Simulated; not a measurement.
# KCuBr2 (invented, CuAu-ordered zincblende type): band edges against volume, part 4 of 5

How does the volume move the gap of KCuBr2 (invented, CuAu-ordered zincblende type)? The cell was relaxed beforehand at this level; its volume lies 12.2 % under that of the starting entry.

DFT PBEsol, scalar-relativistic, plane waves, PAW.

So far, gap (eV): step 3 (effective masses) 1.21; step 6 (V/V0 1.06) 1.13; step 9 (V/V0 1.03) 1.17; step 12 (V/V0 0.97) 1.25.

## 13. Another volume, V/V0 0.94

The next volume of the series.

The cell differs from the one that the last finished run ended in (a 4.255 → 4.236 Å, b 4.255 → 4.236 Å, c 6.810 → 6.658 Å).

The input, input.yaml:

```yaml
crystal:
  lattice:
    - [4.2360346606, 0.0, 0.0]
    - [0.0, 4.2360346606, 0.0]
    - [0.0, 0.0, 6.6583080694]
  atoms:
    - { symbol: K, position: [0.0, 0.0, 0.0] }
    - { symbol: Cu, position: [0.5, 0.5, 0.5] }
    - { symbol: Br, position: [0.0, 0.5, 0.326551283] }
    - { symbol: Br, position: [0.5, 0.0, 0.673448717] }
kpoints:
  mp_grid: { grid: [6, 6, 4] }
hamiltonian:
  xc: pbesol
scf:
  occupations: { method: gaussian, width: 0.02 }
output:
  forces: true
  stress: true
  eigenvalues: true
relax:
  adjacent_minimum: "off"
  f_tol: 0.001
  max_steps: 60
  cell: { stress_tol: 0.02, fix: [volume] }
```

Launch:

```bash
$ dft run input.yaml --threads 4 --pin off --max-ram 8192MiB --backend cpu --events-out ev --progress --plain --runs-dir out
```

Numbers of over 12 decimals in the logs are rounded to 6 here.

Output:

```text
[...]
Crystal: 4 atoms, lattice volume = 119.477 Å³
Basis set: ecut = 420 eV, 2287 PW (Γ), exchange–correlation on 60×60×90 points (8 copies of the dense FFT grid, shifted against one another)
Bands: 26, of which v1, the nominal top of the filled ones, is band 21 counted from 1 (20 counted from 0)
Symmetry: 8 space group operations
[...]
k-points: 30 of 144 (time reversal used)
[...]
--- Relaxed structure (6 steps of the walk, 6 accepted, 1 SCFs on fresh bases) ---
[...]
cell:  # Å, volume = 119.4766 Å³
    - [4.180197, 0.0, 0]
    - [0.0, 4.180197, 0.0]
    - [0, 0.0, 6.837375]
  atoms:
    - { symbol: K, position: [0, 0.0, 0] }
    - { symbol: Cu, position: [0.5, 0.5, 0.500000] }
    - { symbol: Br, position: [0, 0.5, 0.321273] }
    - { symbol: Br, position: [0.5, 0.0, 0.678727] }
[key lines of the parts left out:]
SCF converged after 8 iterations
Free energy (F): -13581.154099 eV
Fermi energy:    5.079566 eV
P = ⅓ Tr σ = 1.5787 GPa (15.787 kbar)
```

Elapsed: 15 s, on 4 threads of Arm Neoverse V2, shared host; peak memory 0.44 GiB.

The steps of the relaxation:

| step | energy less that of the first step (eV) | largest force component (eV/Å) | pressure (GPa) | volume (Å³) |
| --- | --- | --- | --- | --- |
| 1 | 0.0000 | 0.1270 | 1.87 | 119.48 |
| 2 | -0.0035 | 0.0234 | 1.75 | 119.48 |
| 3 | -0.0048 | 0.0225 | 1.67 | 119.48 |
| 4 | -0.0059 | 0.0020 | 1.63 | 119.48 |
| 5 | -0.0060 | 0.0009 | 1.61 | 119.48 |
| 6 | -0.0061 | 0.0002 | 1.58 | 119.48 |
| 7* | -0.0060 | 0.0001 | 1.58 | 119.48 |

Relaxation steps marked * repeat the geometry before them on a plane-wave basis chosen anew for their cell, so energy and pressure can jump there.

Forces are held to the 8 operations that the run works with; a distortion that breaks them can't arise in this run.

| conventional cell, symmetrised | before | after | change |
| --- | --- | --- | --- |
| a (Å) | 4.236 | 4.180 | -1.3 % |
| b (Å) | 4.236 | 4.180 | -1.3 % |
| c (Å) | 6.658 | 6.837 | +2.7 % |
| volume (Å³/atom) | 29.87 | 29.87 | -0.0 % |

The atoms that moved most (Å, as changes of fractional coordinates times the final cell):

| atom | dx | dy | dz | length |
| --- | --- | --- | --- | --- |
| Br4 | 0.000 | 0.000 | 0.036 | 0.036 |
| Br3 | 0.000 | 0.000 | -0.036 | 0.036 |

The relaxed structure:

```cif
data_structure
_symmetry_space_group_name_H-M 'P 1'
_symmetry_Int_Tables_number 1
_cell_length_a 4.1802
_cell_length_b 4.1802
_cell_length_c 6.8374
_cell_angle_alpha 90.000
_cell_angle_beta 90.000
_cell_angle_gamma 90.000
_cell_volume 119.48
loop_
_atom_site_label
_atom_site_type_symbol
_atom_site_fract_x
_atom_site_fract_y
_atom_site_fract_z
_atom_site_occupancy
K1 K 0.00000 0.00000 0.00000 1
Cu2 Cu 0.50000 0.50000 0.50000 1
Br3 Br 0.00000 0.50000 0.32127 1
Br4 Br 0.50000 0.00000 0.67873 1
```

The relaxation ends with a largest force component of 1.2e-4 eV/Å.

## 14. Band mesh and path, V/V0 0.94

The input, input.yaml:

```yaml
crystal:
  lattice:
    - [4.1801970345, 0.0, 0.0]
    - [0.0, 4.1801970345, 0.0]
    - [0.0, 0.0, 6.8373748431]
  atoms:
    - { symbol: K, position: [0.0, 0.0, 0.0] }
    - { symbol: Cu, position: [0.5, 0.5, 0.5] }
    - { symbol: Br, position: [0.0, 0.5, 0.3212728609] }
    - { symbol: Br, position: [0.5, 0.0, 0.6787271391] }
kpoints:
  mp_grid: { grid: [6, 6, 4] }
  band_path:
    path:
      - [[0.0, 0.0, 0.0], [0.0, 0.5, 0.0], [0.5, 0.5, 0.0], [0.0, 0.0, 0.0], [0.0, 0.0, 0.5], [0.0, 0.5, 0.5], [0.5, 0.5, 0.5], [0.0, 0.0, 0.5]]
      - [[0.0, 0.5, 0.0], [0.0, 0.5, 0.5]]
      - [[0.5, 0.5, 0.0], [0.5, 0.5, 0.5]]
    npoints: 8
hamiltonian:
  xc: pbesol
scf:
  occupations: { method: gaussian, width: 0.01 }
  n_extra_bands: 10
output:
  eigenvalues: true
  boltztrap: { nscf_kmesh: [10, 10, 6] }
checkpoint:
  read: start.run
  write: ck
  compress: false
  write_wavefunctions: false
  write_every: 100000
```

Output:

```text
[...]
Crystal: 4 atoms, lattice volume = 119.477 Å³
Basis set: ecut = 420 eV, 2295 PW (Γ)
Bands: 31, of which v1, the nominal top of the filled ones, is band 21 counted from 1 (20 counted from 0)
Symmetry: 8 space group operations
[...]
k-points: 30 of 144 (time reversal used)
[...]
--- Band table (eV; the first three rows and the last of 30) ---
  k-point 0: bands = [... 17 lower, 3.4356, 4.3933, 4.4061, 4.4061, 5.7169, 7.5229, 9.2277, 9.5559, ... 6 higher]
  k-point 1: bands = [... 17 lower, 3.4278, 4.2730, 4.4245, 4.4245, 6.2519, 7.6871, 8.9799, 9.4454, ... 6 higher]
  k-point 2: bands = [... 17 lower, 3.4200, 4.1967, 4.4430, 4.4430, 7.1977, 7.4071, 8.6315, 9.4834, ... 6 higher]
  k-point 29: bands = [... 17 lower, 3.2750, 3.2780, 3.6374, 3.8716, 8.6336, 8.6336, 8.7228, 10.1420, ... 6 higher]
[key lines of the parts left out:]
SCF converged after 2 iterations
Free energy (F): -13581.154307 eV
Fermi energy:    5.079959 eV
```

Elapsed: 9.7 s, on 4 threads; peak memory 0.47 GiB; 38 s of CPU time.

## 15. Effective masses, V/V0 0.94

input.yaml, the sections that differ from step 14:

```yaml
kpoints:
  mp_grid: { grid: [6, 6, 4] }
output:
  eigenvalues: true
  eigenstates:
    kpoints:
      - [0.0, 0.0, 0.0]
      - [0.005322392, 0.0, 0.0]
      - [0.0, 0.005322392, 0.0]
      - [0.0, 0.0, 0.008705616]
      - [0.0037635, 0.0037635, 0.0]
      - [0.0037635, -0.0037635, 0.0]
      - [0.0037635, 0.0, 0.0061558]
      - [0.0037635, 0.0, -0.0061558]
      [... 151 more points cut here ...]
# crystal, hamiltonian, scf, checkpoint: as in step 14
```

Output:

```text
[...]
Crystal: 4 atoms, lattice volume = 119.477 Å³
Basis set: ecut = 420 eV, 2295 PW (Γ)
Bands: 31, of which v1, the nominal top of the filled ones, is band 21 counted from 1 (20 counted from 0)
Symmetry: 8 space group operations
[...]
k-points: 30 of 144 (time reversal used)
[...]
--- Band table (eV; the first three rows and the last of 30) ---
  k-point 0: bands = [... 17 lower, 3.4356, 4.3933, 4.4061, 4.4061, 5.7169, 7.5229, 9.2277, 9.5559, ... 6 higher]
  k-point 1: bands = [... 17 lower, 3.4278, 4.2730, 4.4245, 4.4245, 6.2519, 7.6871, 8.9799, 9.4454, ... 6 higher]
  k-point 2: bands = [... 17 lower, 3.4200, 4.1967, 4.4430, 4.4430, 7.1977, 7.4071, 8.6315, 9.4834, ... 6 higher]
  k-point 29: bands = [... 17 lower, 3.2750, 3.2780, 3.6374, 3.8716, 8.6336, 8.6336, 8.7228, 10.1420, ... 6 higher]
[key lines of the parts left out:]
SCF converged after 2 iterations
Free energy (F): -13581.154307 eV
Fermi energy:    5.079959 eV
```

The job ended after 13 s (4 threads; peak memory 0.54 GiB; 49 s of CPU time).

Principal masses from central differences at 0.008 and 0.03 1/Å; none where several bands meet, where no mass tensor could be fitted or where the gap at the point is too small for a parabola. Band extrema:

| band | point | k1 | k2 | k3 | valleys in the zone | degeneracy | E - E_VBM (eV) | direct gap there (eV) | m1 (m_e) | m2 (m_e) | m3 (m_e) | DOS mass of one valley (m_e) | conductivity mass (m_e) | non-parabolicity (1/eV) |
| --- | --- | --- | --- | --- | --- | --- | --- | --- | --- | --- | --- | --- | --- | --- |
| conduction | Γ | 0 | 0 | 0 | 1 | 1 | 1.274 | 1.311 | 0.299 | 0.299 | 0.316 | 0.305 | 0.304 | - |
| valence | Z | 0 | 0 | -0.5 | 1 | 2 | 0 | 2.755 | - | - | - | - | - | - |
| valence | A | -0.5 | -0.5 | -0.5 | 1 | 1 | -0.5714 | 4.762 | 4.94 | 16.3 | 16.3 | 10.9 | 9.23 | - |

At V/V0 = 0.94 the gap is 1.27 eV, from Z to Γ, against 1.25 eV (Γ–M at 0.13 to Γ) at 0.97.

## 16. Another volume, V/V0 0.9

The next volume of the series.

The cell differs from the one that the last finished run ended in (c 6.837 → 6.562 Å; other edges change by under 0.2 %).

The input, input.yaml:

```yaml
crystal:
  lattice:
    - [4.1750760462, 0.0, 0.0]
    - [0.0, 4.1750760462, 0.0]
    - [0.0, 0.0, 6.5624917537]
  atoms:
    - { symbol: K, position: [0.0, 0.0, 0.0] }
    - { symbol: Cu, position: [0.5, 0.5, 0.5] }
    - { symbol: Br, position: [0.0, 0.5, 0.326551283] }
    - { symbol: Br, position: [0.5, 0.0, 0.673448717] }
kpoints:
  mp_grid: { grid: [6, 6, 4] }
hamiltonian:
  xc: pbesol
scf:
  occupations: { method: gaussian, width: 0.02 }
output:
  forces: true
  stress: true
  eigenvalues: true
relax:
  adjacent_minimum: "off"
  f_tol: 0.001
  max_steps: 60
  cell: { stress_tol: 0.02, fix: [volume] }
```

Output:

```text
[...]
Crystal: 4 atoms, lattice volume = 114.392 Å³
Basis set: ecut = 420 eV, 2205 PW (Γ), exchange–correlation on 60×60×90 points (8 copies of the dense FFT grid, shifted against one another)
Bands: 26, of which v1, the nominal top of the filled ones, is band 21 counted from 1 (20 counted from 0)
Symmetry: 8 space group operations
[...]
k-points: 30 of 144 (time reversal used)
[...]
--- Relaxed structure (6 steps of the walk, 6 accepted, 1 SCFs on fresh bases) ---
[...]
cell:  # Å, volume = 114.3925 Å³
    - [4.072618, 0.0, 0]
    - [0.0, 4.072618, 0.0]
    - [0, 0.0, 6.896840]
  atoms:
    - { symbol: K, position: [0, 0.0, 1.3216957377498818e-19] }
    - { symbol: Cu, position: [0.5, 0.5, 0.5] }
    - { symbol: Br, position: [0, 0.5, 0.317536] }
    - { symbol: Br, position: [0.5, 0.0, 0.682464] }
[key lines of the parts left out:]
SCF converged after 9 iterations
Free energy (F): -13581.083676 eV
Fermi energy:    5.527657 eV
P = ⅓ Tr σ = 2.8933 GPa (28.933 kbar)
```

The job ended after 16 s (4 threads; peak memory 0.44 GiB).

The relaxation ends with a largest force component of 4.2e-4 eV/Å.

## 17. Band mesh and path, V/V0 0.9

The input, input.yaml:

```yaml
crystal:
  lattice:
    - [4.0726181562, 0.0, 0.0]
    - [0.0, 4.0726181562, 0.0]
    - [0.0, 0.0, 6.8968402258]
  atoms:
    - { symbol: K, position: [0.0, 0.0, 0.0] }
    - { symbol: Cu, position: [0.5, 0.5, 0.5] }
    - { symbol: Br, position: [0.0, 0.5, 0.3175360108] }
    - { symbol: Br, position: [0.5, 0.0, 0.6824639892] }
kpoints:
  mp_grid: { grid: [6, 6, 4] }
  band_path:
    path:
      - [[0.0, 0.0, 0.0], [0.0, 0.5, 0.0], [0.5, 0.5, 0.0], [0.0, 0.0, 0.0], [0.0, 0.0, 0.5], [0.0, 0.5, 0.5], [0.5, 0.5, 0.5], [0.0, 0.0, 0.5]]
      - [[0.0, 0.5, 0.0], [0.0, 0.5, 0.5]]
      - [[0.5, 0.5, 0.0], [0.5, 0.5, 0.5]]
    npoints: 8
hamiltonian:
  xc: pbesol
scf:
  occupations: { method: gaussian, width: 0.01 }
  n_extra_bands: 10
output:
  eigenvalues: true
  boltztrap: { nscf_kmesh: [10, 10, 6] }
checkpoint:
  read: start.run
  write: ck
  compress: false
  write_wavefunctions: false
  write_every: 100000
```

Output:

```text
[...]
Crystal: 4 atoms, lattice volume = 114.392 Å³
Basis set: ecut = 420 eV, 2239 PW (Γ)
Bands: 31, of which v1, the nominal top of the filled ones, is band 21 counted from 1 (20 counted from 0)
Symmetry: 8 space group operations
[...]
k-points: 30 of 144 (time reversal used)
[...]
--- Band table (eV; the first three rows and the last of 30) ---
  k-point 0: bands = [... 17 lower, 3.7673, 4.7796, 4.8494, 4.8494, 6.1605, 7.9205, 9.6190, 10.1490, ... 6 higher]
  k-point 1: bands = [... 17 lower, 3.7613, 4.6474, 4.8722, 4.8722, 6.7111, 8.0882, 9.3618, 9.9897, ... 6 higher]
  k-point 2: bands = [... 17 lower, 3.7551, 4.5627, 4.8952, 4.8952, 7.7583, 7.7781, 8.9786, 9.8366, ... 6 higher]
  k-point 29: bands = [... 17 lower, 3.6365, 3.6474, 3.9520, 4.2422, 8.9565, 8.9565, 8.9894, 10.4844, ... 6 higher]
[key lines of the parts left out:]
SCF converged after 3 iterations
Free energy (F): -13581.083784 eV
Fermi energy:    5.527866 eV
```

The job ended after 10 s (4 threads; peak memory 0.44 GiB).

The electronic bands at the labelled points (eV, zero at the Fermi level of the run; v1 is the highest filled band, c1 the lowest empty one):

| point | v4 | v3 | v2 | v1 | c1 | c2 | c3 | c4 |
| --- | --- | --- | --- | --- | --- | --- | --- | --- |
| Γ | -1.76 | -0.75 | -0.68 | -0.68 | 0.63 | 2.39 | 4.09 | 4.62 |
| halfway | -1.68 | -1.20 | -0.87 | -0.77 | 1.73 | 3.33 | 4.30 | 5.09 |
| X | -1.50 | -1.41 | -0.98 | -0.95 | 2.97 | 3.60 | 3.77 | 5.56 |
| halfway | -1.72 | -1.51 | -1.38 | -1.21 | 2.92 | 3.50 | 4.12 | 5.10 |
| M | -1.89 | -1.89 | -1.50 | -1.37 | 2.49 | 3.36 | 3.36 | 6.29 |
| halfway | -1.64 | -1.38 | -1.15 | -1.06 | 2.55 | 4.02 | 4.03 | 5.28 |
| Γ | -1.76 | -0.75 | -0.68 | -0.68 | 0.63 | 2.39 | 4.09 | 4.62 |
| halfway | -1.77 | -0.88 | -0.66 | -0.66 | 1.18 | 2.56 | 3.83 | 4.46 |
| Z | -1.77 | -0.96 | -0.63 | -0.63 | 2.23 | 2.25 | 3.45 | 4.31 |
| halfway | -1.68 | -1.16 | -0.89 | -0.74 | 2.19 | 3.26 | 4.09 | 4.56 |
| R | -1.47 | -1.40 | -0.97 | -0.94 | 2.26 | 3.79 | 4.76 | 4.88 |
| halfway | -1.74 | -1.53 | -1.30 | -1.22 | 3.25 | 3.86 | 4.16 | 4.99 |
| A | -1.89 | -1.88 | -1.58 | -1.29 | 3.43 | 3.43 | 3.46 | 4.96 |
| halfway | -1.63 | -1.40 | -1.09 | -1.06 | 2.89 | 3.84 | 4.29 | 4.80 |
| Z | -1.77 | -0.96 | -0.63 | -0.63 | 2.23 | 2.25 | 3.45 | 4.31 |
| jump to X | -1.50 | -1.41 | -0.98 | -0.95 | 2.97 | 3.60 | 3.77 | 5.56 |
| halfway | -1.48 | -1.40 | -0.98 | -0.94 | 2.53 | 3.70 | 4.33 | 5.11 |
| R | -1.47 | -1.40 | -0.97 | -0.94 | 2.26 | 3.79 | 4.76 | 4.88 |
| jump to M | -1.89 | -1.89 | -1.50 | -1.37 | 2.49 | 3.36 | 3.36 | 6.29 |
| halfway | -1.89 | -1.88 | -1.54 | -1.33 | 2.87 | 3.40 | 3.40 | 5.82 |
| A | -1.89 | -1.88 | -1.58 | -1.29 | 3.43 | 3.43 | 3.46 | 4.96 |

On this path the gap is indirect, 1.27 eV, with the valence top at Z and the conduction bottom at Γ. The least direct gap is 1.31 eV.

## 18. Curvature at the band edges, V/V0 0.9

input.yaml, the sections that differ from step 17:

```yaml
kpoints:
  mp_grid: { grid: [6, 6, 4] }
output:
  eigenvalues: true
  eigenstates:
    kpoints:
      - [0.0, 0.0, 0.0]
      - [0.005185418, 0.0, 0.0]
      - [0.0, 0.005185418, 0.0]
      - [0.0, 0.0, 0.00878133]
      - [0.003666645, 0.003666645, 0.0]
      - [0.003666645, -0.003666645, 0.0]
      - [0.003666645, 0.0, 0.006209338]
      - [0.003666645, 0.0, -0.006209338]
      [... 98 more points cut here ...]
# crystal, hamiltonian, scf, checkpoint: as in step 17
```

Output:

```text
[...]
Crystal: 4 atoms, lattice volume = 114.392 Å³
Basis set: ecut = 420 eV, 2239 PW (Γ)
Bands: 31, of which v1, the nominal top of the filled ones, is band 21 counted from 1 (20 counted from 0)
Symmetry: 8 space group operations
[...]
k-points: 30 of 144 (time reversal used)
[...]
--- Band table (eV; the first three rows and the last of 30) ---
  k-point 0: bands = [... 17 lower, 3.7673, 4.7796, 4.8494, 4.8494, 6.1605, 7.9205, 9.6190, 10.1490, ... 6 higher]
  k-point 1: bands = [... 17 lower, 3.7613, 4.6474, 4.8722, 4.8722, 6.7111, 8.0882, 9.3618, 9.9897, ... 6 higher]
  k-point 2: bands = [... 17 lower, 3.7551, 4.5627, 4.8952, 4.8952, 7.7583, 7.7781, 8.9786, 9.8366, ... 6 higher]
  k-point 29: bands = [... 17 lower, 3.6365, 3.6474, 3.9520, 4.2422, 8.9565, 8.9565, 8.9894, 10.4844, ... 6 higher]
[key lines of the parts left out:]
SCF converged after 3 iterations
Free energy (F): -13581.083784 eV
Fermi energy:    5.527866 eV
```

It took 8.3 s on 4 threads; peak memory 0.48 GiB; 32 s of CPU time.

At V/V0 = 0.9 the gap is 1.27 eV, from Z to Γ, against 1.27 eV (Z to Γ) at 0.94.

## 19. Another volume, V/V0 0.85

The next volume of the series.

The cell differs from the one that the last finished run ended in (a 4.073 → 4.096 Å, b 4.073 → 4.096 Å, c 6.897 → 6.439 Å).

The input, input.yaml:

```yaml
crystal:
  lattice:
    - [4.096282144, 0.0, 0.0]
    - [0.0, 4.096282144, 0.0]
    - [0.0, 0.0, 6.4386414747]
  atoms:
    - { symbol: K, position: [0.0, 0.0, 0.0] }
    - { symbol: Cu, position: [0.5, 0.5, 0.5] }
    - { symbol: Br, position: [0.0, 0.5, 0.326551283] }
    - { symbol: Br, position: [0.5, 0.0, 0.673448717] }
kpoints:
  mp_grid: { grid: [6, 6, 4] }
hamiltonian:
  xc: pbesol
scf:
  occupations: { method: gaussian, width: 0.02 }
output:
  forces: true
  stress: true
  eigenvalues: true
relax:
  adjacent_minimum: "off"
  f_tol: 0.001
  max_steps: 60
  cell: { stress_tol: 0.02, fix: [volume] }
```

Output:

```text
[...]
Crystal: 4 atoms, lattice volume = 108.037 Å³
Basis set: ecut = 420 eV, 2133 PW (Γ), exchange–correlation on 60×60×90 points (8 copies of the dense FFT grid, shifted against one another)
Bands: 26, of which v1, the nominal top of the filled ones, is band 21 counted from 1 (20 counted from 0)
Symmetry: 8 space group operations
[...]
k-points: 30 of 144 (time reversal used)
[...]
--- Relaxed structure (8 steps of the walk, 8 accepted, 2 SCFs on fresh bases) ---
[...]
cell:  # Å, volume = 108.0374 Å³
    - [3.924554, 0, -2.4890153158674616e-17]
    - [0, 3.924554, 0]
    - [-3.912298196397811e-17, 0, 7.014447]
  atoms:
    - { symbol: K, position: [0, 0, 0] }
    - { symbol: Cu, position: [0.5, 0.5, 0.5] }
    - { symbol: Br, position: [6.059536548959453e-19, 0.5, 0.312662] }
    - { symbol: Br, position: [0.5, 0, 0.687338] }
[key lines of the parts left out:]
SCF converged after 6 iterations
Free energy (F): -13580.931155 eV
Fermi energy:    6.139891 eV
P = ⅓ Tr σ = 4.8617 GPa (48.617 kbar)
```

Run time: 22 s. Hardware: 4 threads; peak memory 0.43 GiB.

The relaxation ends with a largest force component of 1.4e-4 eV/Å.

(Part 4 of 5 ends here.)

[Launcher and loader lines and one remark on files are left out of these logs.]

[Logs are printed without paths, hosts, clocks, repeated set-up lines and the standing remarks that a program may print on its own settings, such as how far it seeks lower states.]

[Hosts, paths, dates, database ids (printed as entryN), source tags and the programs' standing remarks are cut or masked in the printed files.]
